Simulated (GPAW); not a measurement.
Computed results, one entry a study.

```
! title: An Ir chain with a Pt atom bridging one bond: transmission at several levels
! method: GPAW LCAO, PAW setups; Landauer transmission from Green's functions with principal layers (ASE), zero bias (and 1 further level or step)
! program: GPAW 26.7.0
! settings of one run: DZP basis, PBE, grid spacing 0.2 Å, smearing width 0.1 eV, energies (-2, 2, 0.05) eV, broadening 0.0001 eV, 1×1×3 SCF mesh, 10 k-points along the leads, period 11.5 Å, temperature 300 K, bias (0.1, 0.2, 0.5, 1, 1.5, 2) V
! cost: 6 runs, 12 min in all on 1 thread of Arm Neoverse V2, shared host (the runs of this entry)
! notes: The geometry was built from estimated bond lengths and not relaxed, so the numbers describe this model structure. The run had no spin polarisation, so a magnetic state, which chains and small molecules with open shells often have, wasn’t tested. Spin-orbit coupling is left out, which matters for the heavy atoms here. The currents use the zero-bias T(E) throughout, which holds only while the bias is small against the distance to the nearest feature.
! conductance: 3.39 G₀
! transmission at the Fermi level, mean of the spins: 3.48
CELL_PARAMETERS angstrom
9.00000 0.00000 0.00000
0.00000 9.00000 0.00000
0.00000 0.00000 32.40000
ATOMIC_POSITIONS crystal
Ir 0.50000 0.50000 0.03549
Ir 0.50000 0.50000 0.10648
Ir 0.50000 0.50000 0.17747
Ir 0.50000 0.50000 0.24846
Ir 0.50000 0.50000 0.31944
Ir 0.50000 0.50000 0.39043
Ir 0.50000 0.50000 0.46142
Pt 0.72016 0.50000 0.50000
Ir 0.50000 0.50000 0.53858
Ir 0.50000 0.50000 0.60957
Ir 0.50000 0.50000 0.68056
Ir 0.50000 0.50000 0.75154
Ir 0.50000 0.50000 0.82253
Ir 0.50000 0.50000 0.89352
Ir 0.50000 0.50000 0.96451
```

[Logs are printed without paths, hosts, clocks, repeated set-up lines and the standing remarks that a program may print on its own settings, such as how far it seeks lower states.]

[Hosts, paths, dates, database ids (printed as entryN), source tags and the programs' standing remarks are cut or masked in the printed files.]
